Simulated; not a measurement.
# Barriers and T(E) in SiC/Mg, part 4 of 5

Is SiC/Mg a contact for electrons or for holes? The semiconductor is SiC zinc blende(111), undoped, with its far face capped by hydrogen, and the metal is Mg hcp(0001), in direct contact. After relaxation the nearest pair at the metal is Mg–Si at 3.00 Å, at a slant. The common net has a side of 3.097 Å, which strains the semiconductor by +0.0 % and the metal by -2.9 %, against typed lattice constants near PBE's. The first steps treat the bulk crystals alone.

PBE DFT, plane waves, PAW files (the session's first sound run).

So far. Step 4 (Relaxation): The largest force component on a free atom ends at 0.0053 eV/Å. At one or more of this run's solves the program warned of density in the dipole ramp over its bound, where dipole, forces and levels can be off. Step 5 (T(E) from the semiconductor into the metal, atomic …): The semiconductor's channels close between -1.10 and +0.35 eV. In the worse lead the potential repeats within 8.2 meV, which the program lets pass.

### Step 6. T(E) from the semiconductor into the metal, atomic planes in the barrier 10, gap between the electrodes 15.06 Å

Level of this step: PBE DFT, plane waves, PAW files; ballistic transmission by layer matching between semi-infinite leads.

System of this step: SiC/Mg. The cell holds 37 atoms: 12 C, 12 Si, 12 Mg and 1 H. Cell: a = 3.097 Å, b = 3.097 Å, c = 74.631 Å, α = 90.0°, β = 90.0°, γ = 120.0°. Regions: left electrode, 14 atoms (7 C and 7 Si); barrier, 10 atoms (5 C and 5 Si); right electrode, 12 atoms (12 Mg). Vacuum lies along c.

More semiconductor under the metal, by copies of a relaxed pair of planes.

Input file input.yaml:

```yaml
crystal:
  lattice:
    - [3.097, 0.0, 0.0]
    - [-1.5485, 2.6820806755, 0.0]
    - [0.0, 0.0, 74.6311894587]
  atoms:
    - { symbol: C, position: [0.66666667, 0.33333333, 0.1085337117] }
    - { symbol: Si, position: [0.0, 0.0, 0.1170034861] }
    - { symbol: C, position: [0.0, 0.0, 0.1424159592] }
    - { symbol: Si, position: [0.33333333, 0.66666667, 0.1508857335] }
    - { symbol: C, position: [0.33333333, 0.66666667, 0.1762982066] }
    - { symbol: Si, position: [0.66666667, 0.33333333, 0.184767981] }
    - { symbol: C, position: [0.66666667, 0.33333333, 0.2101804541] }
    - { symbol: Si, position: [0.0, 0.0, 0.2186502285] }
    - { symbol: C, position: [0.0, 0.0, 0.2440627016] }
    - { symbol: Si, position: [0.33333333, 0.66666667, 0.252532476] }
    - { symbol: C, position: [0.33333333, 0.66666667, 0.2779449491] }
    - { symbol: Si, position: [0.66666667, 0.33333333, 0.2864147234] }
    - { symbol: C, position: [0.66666667, 0.33333333, 0.3118157544] }
    - { symbol: Si, position: [0.0, 0.0, 0.3202766315] }
    - { symbol: C, position: [0.0, 0.0, 0.3456843054] }
    - { symbol: Si, position: [0.33333333, 0.66666667, 0.3541355297] }
    - { symbol: C, position: [0.33333333, 0.66666667, 0.3795618774] }
    - { symbol: Si, position: [0.66666667, 0.33333333, 0.3879690874] }
    - { symbol: C, position: [0.66666667, 0.33333333, 0.4134173973] }
    - { symbol: Si, position: [0.0, 0.0, 0.4218246073] }
    - { symbol: C, position: [0.0, 0.0, 0.4472729172] }
    - { symbol: Si, position: [0.33333333, 0.66666667, 0.4556801272] }
    - { symbol: C, position: [0.33333333, 0.66666667, 0.4811284371] }
    - { symbol: Si, position: [0.66666667, 0.33333333, 0.4898516982] }
    - { symbol: Mg, position: [0.0, 0.0, 0.5220881727] }
    - { symbol: Mg, position: [0.66666667, 0.33333333, 0.5566983485] }
    - { symbol: Mg, position: [0.0, 0.0, 0.5911342683] }
    - { symbol: Mg, position: [0.66666667, 0.33333333, 0.6261421757] }
    - { symbol: Mg, position: [0.0, 0.0, 0.661150083] }
    - { symbol: Mg, position: [0.66666667, 0.33333333, 0.6961579903] }
    - { symbol: Mg, position: [0.0, 0.0, 0.7311658977] }
    - { symbol: Mg, position: [0.66666667, 0.33333333, 0.766173805] }
    - { symbol: Mg, position: [0.0, 0.0, 0.8011817123] }
    - { symbol: Mg, position: [0.66666667, 0.33333333, 0.8361896197] }
    - { symbol: Mg, position: [0.0, 0.0, 0.871197527] }
    - { symbol: Mg, position: [0.66666667, 0.33333333, 0.9062054343] }
    - { symbol: H, position: [0.66666667, 0.33333333, 0.0937945657] }
kpoints:
  mp_grid: { grid: [12, 12, 1] }
scf:
  occupations: { method: fermi_dirac, width: 0.1 }
  max_iter: 150
hamiltonian:
  xc: pbe
efield:
  axis: 3
  dipole_correction: true
output:
  transmission:
    kmesh: [18, 18]
    e_range: [-2.5, 2.5]
    de: 0.05
    leads: [[5, 7], [30, 32]]
  dos: { projected: true, e_range: [-6, 5], de: 0.05 }
  write_potential: true
  write_density: true
  volumetric_format: npy
```

The run is started by

```bash
dft run input.yaml --threads 4 --pin off --max-ram 10240MiB --backend cpu --events-out ev --progress --plain --runs-dir out
```

Numbers of over 12 decimals in the logs are rounded to 6 here.

The program printed:

```text
[...]
Crystal: 37 atoms, lattice volume = 619.917 Å³
Basis set: ecut = 420 eV, 12081 PW (Γ)
Bands: 146, of which v1, the nominal top of the filled ones, is band 109 counted from 1 (108 counted from 0)
Symmetry: 6 space group operations
[...]
k-points: 19 of 144 (time reversal used)
[...]
SCF iter   1: F=—  HF=-33746.605612 eV  |F-HF|=—  |Δ(HF+E_count)|=         —  Δρ=2.85e-3  dr2=4.38e0  ethr=1.77e-3  p=-0.056 e·Å  D=-1.64e-2 V/Å  ΔV_dip=1.23 eV  dr2_dipole=1.91e0  V_vac-E_F(+/−)=3.63/2.51 eV  ⟨swp⟩=11.2  Hψ=15858  notcnv=0  defer=224
[...]
SCF iter  14: F=-33746.537139 eV  HF=-33746.537139 eV  |F-HF|=2.62e-8  |Δ(HF+E_count)|=   5.47e-9  Δρ=1.90e-6  dr2=4.61e-8  ethr=4.61e-11  p=-0.026 e·Å  D=-7.48e-3 V/Å  ΔV_dip=0.56 eV  dr2_dipole=2.09e-10  V_vac-E_F(+/−)=3.60/3.13 eV  ⟨swp⟩=21.3  Hψ=13375  notcnv=0
[...]
SCF 1 converged in 14 iterations: F = -33746.537139 eV  dr2 = 4.61e-8
[...]
transmission: 219 of 2183 steps passed
transmission: 437 of 2183 steps passed
[...]
transmission: 2183 of 2183 steps passed
[...]
SCF converged after 14 iterations
Free energy (F): -33746.537139 eV
[...]
Internal energy: -33746.349533 eV  (E = F + TS)
E sigma→0 (E₀):  -33746.443336 eV
Entropy (-TS):   -0.187606 eV (-5.070 meV/atom)
Fermi energy:    6.237532 eV
Dipole field:    D = -0.007489 V/Å  (p = -0.025658 e·Å, saw-weighted, corrected)
Work function:   Φ+ = 3.5982 eV (in doubt: plateau slope 6.0e-1 eV/Å)   Φ− = 3.1294 eV (in doubt: plateau slope 1.4e-2 eV/Å)
[...]
--- Band table (eV; the first three rows and the last of 19) ---
  k-point 0: bands = [... 105 lower, 5.0974, 5.0974, 5.2042, 5.2042, 5.5333, 6.3610, 7.2322, 8.1222, ... 33 higher]
  k-point 1: bands = [... 105 lower, 4.9571, 4.9686, 5.0473, 5.1328, 5.6479, 6.4799, 7.3513, 8.2414, ... 33 higher]
  k-point 2: bands = [... 105 lower, 4.7781, 4.8466, 4.9250, 5.0929, 5.9966, 6.8301, 7.6971, 8.5814, ... 33 higher]
  k-point 18: bands = [... 105 lower, 6.0961, 6.1677, 6.2367, 6.2780, 6.4334, 6.4531, 6.4596, 6.7440, ... 33 higher]
--- Transmission ---
  basis      : 73 plane waves across, 59 finite elements along
  points     : 37, standing for a mesh of 18 x 18
[...]
channels       : 0.000000e0 a spin
[...]
slowest decay  : 0.1389 /Å at (0.5000, 0.0000)
[...]
channels       : 8.734568e-1 a spin
[...]
slowest decay  : 0.0152 /Å at (0.1667, 0.1667)
  junction   : crystal 0 to crystal 1, 22.01 to 51.35 Å
    transmission   : 0.000000e0 a spin
[...]
```

Wall time 3.6 min (4 threads of Arm Neoverse V1, shared host); peak memory 3 GiB; 13 min of CPU time.

This step gave:

```yaml
free_energy: -33746.5371 eV
fermi_energy: 6.238 eV
potential_step_in_the_lower_lead: 14.9 meV
```

One spin. The transmission, zone mean by energy, zero at the Fermi level:

```
energy (eV)  transmission, zone mean
      -2.50                    0.600
      -2.35                    0.577
      -2.25                    0.521
      -2.10                    0.438
      -1.95                    0.350
      -1.80                    0.272
      -1.70                    0.197
      -1.55                    0.136
      -1.40                   0.0625
      -1.30                   0.0344
      -1.15                   0.0120
      -1.00                        0
      -0.90                        0
      -0.75                        0
      -0.60                        0
      -0.45                        0
      -0.35                        0
      -0.20                        0
      -0.05                        0
       0.00                        0
       0.05                        0
       0.20                        0
       0.35                  0.00380
       0.45                   0.0120
       0.60                   0.0339
       0.75                   0.0507
       0.90                   0.0865
       1.00                    0.101
       1.15                    0.129
       1.30                    0.163
       1.40                    0.209
       1.55                    0.221
       1.70                    0.240
       1.80                    0.239
       1.95                    0.307
       2.10                    0.330
       2.25                    0.350
       2.35                    0.387
       2.40                    0.409
       2.50                    0.387
```

One spin. Table of open channels, zone mean by energy, zero at the Fermi level:

```
energy (eV)  lower lead  upper lead
     -2.400        1.35       0.836
     -2.200        1.17       0.873
     -2.000       0.898       0.929
     -1.800       0.620       0.944
     -1.600       0.435       0.907
     -1.400       0.287       0.948
     -1.200       0.120        1.00
     -1.000           0        1.02
     -0.800           0       0.910
     -0.600           0       0.836
     -0.400           0       0.806
     -0.200           0       0.892
      0.000           0       0.873
      0.200           0       0.929
      0.400      0.0278       0.954
      0.600      0.0648        1.05
      0.800       0.120        1.27
      1.000       0.139        1.27
      1.200       0.176        1.25
      1.400       0.306        1.32
      1.600       0.343        1.32
      1.800       0.361        1.19
      2.000       0.472        1.28
      2.200       0.528        1.34
      2.400       0.602        1.47
```

Projected DOS an atom over height of the atomic layer and energy from the Fermi level. Layers: H C Si C Si C Si C Si C Si C Si C Si C Si C Si C Si C Si C Si Mg Mg Mg Mg Mg Mg Mg Mg Mg Mg Mg Mg; projections on atoms miss part of the total, and the computed bands can run out at the top of the range; a column is the mean of 3 neighbouring layers, the last of those left over.

Values in states/eV, 22 rows by 13 columns, each cell a mean:
```
0.250 0.242 0.322 0.264 0.323 0.265 0.343 0.288 0.121 0.029 0.027 0.029 0.038
0.281 0.313 0.369 0.324 0.383 0.313 0.344 0.285 0.126 0.041 0.039 0.044 0.060
0.224 0.284 0.362 0.303 0.353 0.310 0.344 0.262 0.144 0.050 0.057 0.054 0.059
0.172 0.174 0.211 0.182 0.211 0.183 0.218 0.205 0.157 0.063 0.059 0.054 0.067
0.151 0.139 0.154 0.129 0.150 0.133 0.155 0.158 0.142 0.081 0.083 0.073 0.074
0.055 0.108 0.122 0.110 0.131 0.111 0.123 0.122 0.137 0.088 0.078 0.083 0.091
0.028 0.080 0.083 0.077 0.085 0.074 0.088 0.102 0.142 0.071 0.083 0.085 0.111
0.013 0.047 0.062 0.049 0.060 0.054 0.063 0.092 0.182 0.098 0.092 0.108 0.137
0.003 0.015 0.029 0.027 0.030 0.026 0.027 0.055 0.179 0.148 0.146 0.138 0.168
0.000 0.001 0.002 0.002 0.003 0.003 0.007 0.041 0.168 0.148 0.145 0.119 0.131
0.000 0.000 0.000 0.000 0.000 0.001 0.005 0.040 0.158 0.113 0.119 0.124 0.106
0.000 0.000 0.000 0.001 0.001 0.004 0.008 0.053 0.154 0.128 0.130 0.158 0.177
0.121 0.129 0.086 0.156 0.089 0.134 0.077 0.146 0.200 0.203 0.204 0.203 0.266
0.190 0.330 0.244 0.373 0.229 0.371 0.223 0.317 0.286 0.253 0.256 0.262 0.299
0.280 0.551 0.371 0.531 0.362 0.531 0.355 0.475 0.311 0.259 0.256 0.261 0.305
0.336 0.634 0.416 0.604 0.432 0.604 0.436 0.534 0.294 0.274 0.286 0.288 0.312
0.335 0.638 0.463 0.614 0.465 0.600 0.480 0.561 0.290 0.284 0.276 0.272 0.290
0.347 0.628 0.498 0.600 0.463 0.608 0.474 0.572 0.270 0.238 0.251 0.238 0.270
0.299 0.594 0.455 0.556 0.476 0.551 0.456 0.568 0.276 0.292 0.281 0.278 0.265
0.341 0.487 0.369 0.470 0.384 0.483 0.387 0.492 0.252 0.218 0.217 0.215 0.205
0.326 0.338 0.324 0.370 0.313 0.375 0.298 0.410 0.222 0.192 0.194 0.184 0.153
0.405 0.325 0.324 0.369 0.318 0.377 0.335 0.426 0.211 0.153 0.156 0.169 0.124
```
Columns: height of the atomic layer (Å) from 7.94 to 67.6 (not evenly spaced); rows upwards: energy from the Fermi level (eV) from -6 to 5.

The semiconductor's channels close between -1.10 and +0.30 eV. In the worse lead the potential repeats within 15 meV, which the program lets pass. At one or more of this run's solves the program warned of density in the dipole ramp over its bound, where dipole, forces and levels can be off.

[end of part 4 of 5]

[Logs are printed without paths, hosts, clocks, repeated set-up lines and the standing remarks that a program may print on its own settings, such as how far it seeks lower states.]

[Hosts, paths, dates, database ids (printed as entryN), source tags and the programs' standing remarks are cut or masked in the printed files.]
